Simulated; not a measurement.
## Interface layers in Mg/MoSe2/Mg

What does a monolayer at the interface do to tunnelling in Mg/MoSe2/Mg? Both electrodes are Mg hcp(0001); the barrier is MoSe2 2H layers (two layers in the relaxed core). In the first transport cell, after relaxation, the nearest pair of electrode and barrier is Mg–Se at 2.71 Å, along the normal, at the lower face and Mg–Se at 2.70 Å, along the normal, at the upper one. Added layers are forced onto the same net, whatever their own spacing. All share a net of side 3.3 Å, which strains the lower electrode by +3.5 % and the barrier by +0.0 %, against typed lattice constants near PBE's. The first steps treat the bulk electrodes alone.

Program: an electronic-structure code. Level of theory: PBE+D3(BJ) DFT, plane waves, PAW files, in the first sound run; inputs show where later runs differ. Results are calculated unless marked as measured.

### Step 1. The structure

It takes space group P6_3/mmc (No. 194, hexagonal). Conventional cell: a = 3.300 Å, b = 3.300 Å, c = 5.065 Å, α = 90.00°, β = 90.00°, γ = 120.00°. Nearest to Mg lie 12 Mg at 3.17 to 3.30 Å.

Structure file:

```cif
data_structure
_symmetry_space_group_name_H-M 'P6_3/mmc'
_symmetry_Int_Tables_number 194
_cell_length_a 3.3000
_cell_length_b 3.3000
_cell_length_c 5.0647
_cell_angle_alpha 90.000
_cell_angle_beta 90.000
_cell_angle_gamma 120.000
_cell_volume 47.77
loop_
_atom_site_label
_atom_site_type_symbol
_atom_site_symmetry_multiplicity
_atom_site_Wyckoff_symbol
_atom_site_fract_x
_atom_site_fract_y
_atom_site_fract_z
_atom_site_occupancy
Mg1 Mg 2 d 0.33333 0.66667 0.75000 1
```

### Step 2. Layer spacing of the electrode

The electrode is held to the junction's net and relaxed along the normal; its spacing is used for the ideal lead layers.

input.yaml reads:

```yaml
crystal:
  lattice:
    - [3.3, 0.0, 0.0]
    - [-1.65, 2.8578838325, 0.0]
    - [0.0, 0.0, 5.0647241379]
  atoms:
    - { symbol: Mg, position: [0.0, 0.0, 0.0] }
    - { symbol: Mg, position: [0.3333333333, 0.6666666667, 0.5] }
kpoints:
  mp_grid: { grid: [12, 12, 6] }
scf:
  occupations: { method: fermi_dirac, width: 0.1 }
  max_iter: 150
hamiltonian:
  xc: pbe
  dispersion: d3bj
relax:
  f_tol: 0.01
  max_steps: 40
  cell: { fix: [a, b, angles] }
```

Command:

```console
$ dft run input.yaml --threads 4 --pin off --max-ram 10240MiB --backend cpu --events-out ev --progress --plain --runs-dir out
```

Numbers of over 12 decimals in the logs are rounded to 6 here.

What it wrote:

```text
Engine: dft, aarch64-unknown-linux-gnu
Pseudopotentials: kind: paw
Pseudopotential: Mg, paw, valence charge 10, recommended cutoff 420 eV (normal), Mg.paw
Functional definition: PBE
  parameter kappa = 0.804
  parameter beta = 0.066725
  exchange = pbe_x(kappa = kappa, mu = beta*pi^2/3)
  correlation = pbe_c(beta = beta)
Crystal: 2 atoms, lattice volume = 47.765 Å³
Basis set: ecut = 420 eV, 953 PW (Γ), exchange–correlation on 48×48×72 points (8 copies of the dense FFT grid, shifted against one another)
Bands: 14, of which v1, the nominal top of the filled ones, is band 10 counted from 1 (9 counted from 0)
Symmetry: 24 space group operations
Space group: P63/mmc (ITA 194), of the structure as read, at distance tolerance 3.6e-5 Å
k-points: 76 of 864
Non-local potential: Mg, projectors of the file, l = 0: 3, l = 1: 2, l = 2: 1
PAW form: soft (Blöchl's): semilocal exchange-correlation on the pseudo side does not see the compensation charge
PAW one-centre angular grid: Mg, 110 points (default); XC on 64 Gauss nodes
Initial density: superposition of atomic densities (neutral atoms: chi_scale 0, normalization atom), corrected by the library's trained network
Initial wavefunctions: pseudopotential atomic-orbital guess
Functional: x = pbe(κ = 0.804, μ = 0.219515), c = pbe(β = 0.066725)
SCF iter   1: F=—  HF=-3848.150464 eV  |F-HF|=—  |Δ(HF+E_count)|=         —  Δρ=8.91e-4  dr2=4.31e-4  ethr=1.77e-3  ⟨swp⟩=5.1  Hψ=5332  notcnv=0
preconditioner: auto → none  [metal: Δε(μ)=0.169 eV  Ē_g=6.706 eV  σ=0.100 eV  W_gap=0.40  n_scr=8 (ndim 8)  ℏωp=10.7 eV  f_vac=0.000  D(μ)=0.69/eV (n_scr^D=2)  sad-step TF]
SCF iter   2: F=—  HF=-3848.150059 eV  |F-HF|=—  |Δ(HF+E_count)|=   4.05e-4  Δρ=5.97e-4  dr2=2.00e-4  ethr=2.16e-6  ⟨swp⟩=2.0  Hψ=2227  notcnv=0
SCF iter   3: F=—  HF=-3848.150085 eV  |F-HF|=—  |Δ(HF+E_count)|=   2.63e-5  Δρ=2.66e-4  dr2=1.71e-5  ethr=9.99e-7  ⟨swp⟩=2.0  Hψ=1827  notcnv=0
SCF iter   4: F=—  HF=-3848.150055 eV  |F-HF|=—  |Δ(HF+E_count)|=   3.05e-5  Δρ=1.06e-4  dr2=2.07e-6  ethr=8.54e-8  ⟨swp⟩=2.8  Hψ=2183  notcnv=0
iter 5 did not close the SCF: its close was put off for the readings that it lacked (scf_convergence_deferred on its scf_iter line)
SCF iter   5: F=-3848.150053 eV  HF=-3848.150053 eV  |F-HF|=2.03e-9  |Δ(HF+E_count)|=   2.25e-6  Δρ=7.32e-6  dr2=1.09e-8  ethr=1.04e-8  ⟨swp⟩=2.0  Hψ=1778  notcnv=0
SCF iter   6: F=-3848.150053 eV  HF=-3848.150053 eV  |F-HF|=2.66e-10  |Δ(HF+E_count)|=   1.85e-9  Δρ=1.05e-6  dr2=2.00e-10  ethr=5.47e-11  ⟨swp⟩=1.8  Hψ=3285  notcnv=0
SCF 1 converged in 6 iterations: F = -3848.150053 eV  dr2 = 2.00e-10
  greatest PAW one-centre occupation: 1.000 electrons in one spin orbital (limit 2), on the Mg atom at site 1 (counted from 0), in its partial waves of l = 0
relax step   1: F+E_penalty+E_count = -3848.15005261 eV  Δ(F+E_penalty+E_count) = +0.000e0 eV  max|allowed force component| = 0.000e0 eV/Å  Δτ_max = 0.0000 Å  P = -3.025 GPa  Ω = 47.765 Å³  fix = [a, b, alpha, beta, gamma]  reactions: a -3.765, b -3.765 GPa  (6 SCF iters, dr2 threshold 1.00e-7 eV, accepted)
Crystal: 2 atoms, lattice volume = 47.064 Å³
Basis set: ecut = 420 eV, 929 PW (Γ), exchange–correlation on 48×48×72 points (8 copies of the dense FFT grid, shifted against one another)
Initial density: handed on by an earlier stage of this run
Initial wavefunctions: those handed on with the density
iter 1 solved again at ethr=1.10e-7 eV; its pass at ethr=3.10e-3 eV (dr2=2.20e-5 eV) is discarded
SCF iter   1: F=—  HF=-3848.154541 eV  |F-HF|=—  |Δ(HF+E_count)|=         —  Δρ=1.88e-4  dr2=2.23e-5  ethr=1.10e-7  ⟨swp⟩=2.7  Hψ=8282  notcnv=0
preconditioner: auto → none  [metal: Δε(μ)=0.109 eV  Ē_g=6.755 eV  σ=0.100 eV  W_gap=0.27  n_scr=8 (ndim 8)  ℏωp=10.8 eV  f_vac=0.000  D(μ)=0.67/eV (n_scr^D=2)]
SCF iter   2: F=—  HF=-3848.154498 eV  |F-HF|=—  |Δ(HF+E_count)|=   4.30e-5  Δρ=8.92e-5  dr2=4.64e-6  ethr=1.10e-7  ⟨swp⟩=1.0  Hψ=1066  notcnv=0
SCF iter   3: F=-3848.154492 eV  HF=-3848.154492 eV  |F-HF|=9.39e-9  |Δ(HF+E_count)|=   5.54e-6  Δρ=4.86e-6  dr2=6.82e-9  ethr=1.00e-9  ⟨swp⟩=3.2  Hψ=4133  notcnv=0
SCF 2 converged in 3 iterations: F = -3848.154492 eV  dr2 = 6.82e-9
relax step   2: F+E_penalty+E_count = -3848.15449244 eV  Δ(F+E_penalty+E_count) = -4.440e-3 eV  max|allowed force component| = 1.156e-17 eV/Å  Δτ_max = 0.0000 Å  P = -2.551 GPa  Ω = 47.064 Å³  energy of the carried Pulay correction = +1.272e-5 eV  fix = [a, b, alpha, beta, gamma]  reactions: a -3.594, b -3.594 GPa  (3 SCF iters, dr2 threshold 2.00e-7 eV, accepted)
Crystal: 2 atoms, lattice volume = 46.761 Å³
iter 1 solved again at ethr=2.67e-8 eV; its pass at ethr=3.10e-3 eV (dr2=5.34e-6 eV) is discarded
SCF iter   1: F=—  HF=-3848.154960 eV  |F-HF|=—  |Δ(HF+E_count)|=         —  Δρ=8.53e-5  dr2=4.54e-6  ethr=2.67e-8  ⟨swp⟩=3.0  Hψ=8008  notcnv=0
preconditioner: auto → none  [metal: Δε(μ)=0.120 eV  Ē_g=6.778 eV  σ=0.100 eV  W_gap=0.27  n_scr=8 (ndim 8)  ℏωp=10.9 eV  f_vac=0.000  D(μ)=0.68/eV (n_scr^D=2)]
SCF iter   2: F=—  HF=-3848.154932 eV  |F-HF|=—  |Δ(HF+E_count)|=   2.80e-5  Δρ=4.09e-5  dr2=9.62e-7  ethr=2.27e-8  ⟨swp⟩=1.0  Hψ=1067  notcnv=0
SCF iter   3: F=-3848.154931 eV  HF=-3848.154931 eV  |F-HF|=2.48e-9  |Δ(HF+E_count)|=   1.19e-6  Δρ=2.58e-6  dr2=1.72e-9  ethr=1.00e-9  ⟨swp⟩=3.0  Hψ=4120  notcnv=0
SCF 3 converged in 3 iterations: F = -3848.154931 eV  dr2 = 1.72e-9
relax step   3: F+E_penalty+E_count = -3848.15493081 eV  Δ(F+E_penalty+E_count) = -4.384e-4 eV  max|allowed force component| = 1.850e-17 eV/Å  Δτ_max = 0.0000 Å  P = -2.331 GPa  Ω = 46.761 Å³  energy of the carried Pulay correction = +1.829e-5 eV  fix = [a, b, alpha, beta, gamma]  reactions: a -3.500, b -3.500 GPa  (3 SCF iters, dr2 threshold 2.00e-7 eV, accepted)
Initial wavefunctions: pseudopotential atomic-orbital guess (no wavefunctions were taken with the density)
iter 1 solved again at ethr=2.95e-8 eV; its pass at ethr=3.10e-3 eV (dr2=5.90e-6 eV) is discarded
SCF iter   1: F=—  HF=-3848.154934 eV  |F-HF|=—  |Δ(HF+E_count)|=         —  Δρ=8.88e-6  dr2=6.94e-9  ethr=2.95e-8  ⟨swp⟩=3.6  Hψ=8466  notcnv=0
preconditioner: auto → none  [metal: Δε(μ)=0.120 eV  Ē_g=6.779 eV  σ=0.100 eV  W_gap=0.27  n_scr=8 (ndim 8)  ℏωp=10.9 eV  f_vac=0.000  D(μ)=0.68/eV (n_scr^D=2)]
SCF iter   2: F=—  HF=-3848.154910 eV  |F-HF|=—  |Δ(HF+E_count)|=   2.40e-5  Δρ=3.97e-6  dr2=1.32e-9  ethr=3.47e-11  ⟨swp⟩=2.0  Hψ=1860  notcnv=0
SCF iter   3: F=—  HF=-3848.154910 eV  |F-HF|=—  |Δ(HF+E_count)|=   3.54e-9  Δρ=8.02e-7  dr2=5.62e-11  ethr=6.61e-12  ⟨swp⟩=2.0  Hψ=1826  notcnv=0
SCF iter   4: F=-3848.154910 eV  HF=-3848.154910 eV  |F-HF|=2.27e-12  |Δ(HF+E_count)|=  2.04e-10  Δρ=4.71e-8  dr2=2.04e-13  ethr=1.00e-12  ⟨swp⟩=5.8  Hψ=3966  notcnv=0
SCF 4 converged in 4 iterations: F = -3848.154910 eV  dr2 = 2.04e-13
relax step   4: F+E_penalty+E_count = -3848.15491011 eV  Δ(F+E_penalty+E_count) = +2.069e-5 eV  max|allowed force component| = 2.313e-18 eV/Å  Δτ_max = 0.0000 Å  P = -2.330 GPa  Ω = 46.761 Å³  fix = [a, b, alpha, beta, gamma]  reactions: a -3.499, b -3.499 GPa  stress off target by 9.08e-3 GPa on what of the cell is left free  SCF on the basis re-selected at this cell (its energy is not comparable with the rows above)  (4 SCF iters)
basis re-selected at this cell: Δ(F+E_penalty+E_count) = +2.069e-5 eV, ΔP = +0.001 GPa vs the last step (what re-selecting the basis moved, of the pressure what is left beyond the Pulay correction that the steps carried, after the strain that the cell walked since its last selection, with what the two solves' SCF thresholds leave and, on support functions, any second-order correction that the steps lacked; it is no m [...]
SCF converged after 4 iterations
Free energy (F): -3848.154910 eV
Harris-Foulkes:  -3848.154910 eV  (|F-HF|=2.27e-12)
Internal energy: -3848.131578 eV  (E = F + TS)
E sigma→0 (E₀):  -3848.143244 eV
Entropy (-TS):   -0.023332 eV (-11.666 meV/atom)
Fermi energy:    5.468139 eV
--- Per-component energies (eV) ---
  E_band       = -718.263222
  E_kinetic    = 149.451131
  E_local      = -3257.760487  (includes V_loc(G=0)·N_el)
  E_nonlocal   = 191.392739
  E_hartree    = 1164.240920
  E_xc         = -56.688102
  E_vxc        = -73.123087  (∫ρ·V_xc dr)
  E_paw        = -585.120469  (= ΣΔE_a)
  E_vpaw       = -56.705349  (= ΣTr[D̂ρ^β])
  E_aug_tail   = -0.000005  (compensation charges beyond the density's cutoff)
  E_ewald      = -1453.090248
  E_disp       = -0.557057  (pairwise vdW)
  E_smearing   = -0.023332  (= −TS)
  E_closure    = 0.000000  (closes the sum)
  Σ components = -3848.154910   (vs F -3848.154910, Δ=0.00e0)
--- Forces (eV/Å), atoms counted from 1 ---
  atom   1  Mg    -0.00000000     0.00000000     0.00000000
  atom   2  Mg     0.00000000     0.00000000     0.00000000
  max |Σ_I F_I| component: 4.63e-18 eV/Å
--- Stress (GPa, compression-positive) ---
       -3.499441       0.000000       0.000000
        0.000000      -3.499441       0.000000
        0.000000       0.000000       0.009084
  P = ⅓ Tr σ = -2.3299 GPa (-23.299 kbar)
--- Relaxed structure (3 steps of the walk, 3 accepted, 1 SCFs on fresh bases) ---
  F+E_penalty+E_count = -3848.15491011 eV   max|allowed force component| = 2.313e-18 eV/Å   (the final SCF, on the basis selected at the relaxed cell)
  cell:  # Å, volume = 46.7606 Å³
    - [3.300000, 0, 0.0]
    - [-1.650000, 2.857884, 0.0]
    - [0.0, 0.0, 4.958169]
  atoms:
    - { symbol: Mg, position: [9.251858539620032e-18, -5.0885221963063393e-17, 0.0] }
    - { symbol: Mg, position: [0.333333, 0.666667, 0.500000] }
```

It took 2.4 s on 4 threads of Arm Neoverse V2, shared host; peak memory 0.33 GiB; 6.4 s of CPU time.

Relaxation path:

```csv
step,energy less that of the first step (eV),largest force component (eV/Å),pressure (GPa),volume (Å³)
1,0.0000,0.0000,-3.02,47.77
2,-0.0044,0.0000,-2.55,47.06
3,-0.0049,0.0000,-2.33,46.76
4*,-0.0049,0.0000,-2.33,46.76
```

Relaxation steps marked * repeat the geometry before them on a plane-wave basis chosen anew for their cell, so energy and pressure can jump there.

The run keeps the 24 symmetry operations that it works with, so distortions that break them were not tested.

```
conventional cell, symmetrised  before  after  change
                         a (Å)   3.300  3.300  +0.0 %
                         b (Å)   3.300  3.300  +0.0 %
                         c (Å)   5.065  4.958  -2.1 %
              volume (Å³/atom)   23.88  23.38  -2.1 %
```

The relaxed structure:

```cif
data_structure
_symmetry_space_group_name_H-M 'P 1'
_symmetry_Int_Tables_number 1
_cell_length_a 3.3000
_cell_length_b 3.3000
_cell_length_c 4.9582
_cell_angle_alpha 90.000
_cell_angle_beta 90.000
_cell_angle_gamma 120.000
_cell_volume 46.76
loop_
_atom_site_label
_atom_site_type_symbol
_atom_site_fract_x
_atom_site_fract_y
_atom_site_fract_z
_atom_site_occupancy
Mg1 Mg 0.00000 0.00000 0.00000 1
Mg2 Mg 0.33333 0.66667 0.50000 1
```

Numbers from this step:

| Quantity | Value |
| --- | --- |
| free energy | -3848.1549 eV |
| Fermi energy | 5.468 eV |
| pressure | -2.330 GPa |

The cell shrank by 2.1 % in volume.

[end of part 1 of 7]

[Logs are printed without paths, hosts, clocks, repeated set-up lines and the standing remarks that a program may print on its own settings, such as how far it seeks lower states.]

[Hosts, paths, dates, database ids (printed as entryN), source tags and the programs' standing remarks are cut or masked in the printed files.]
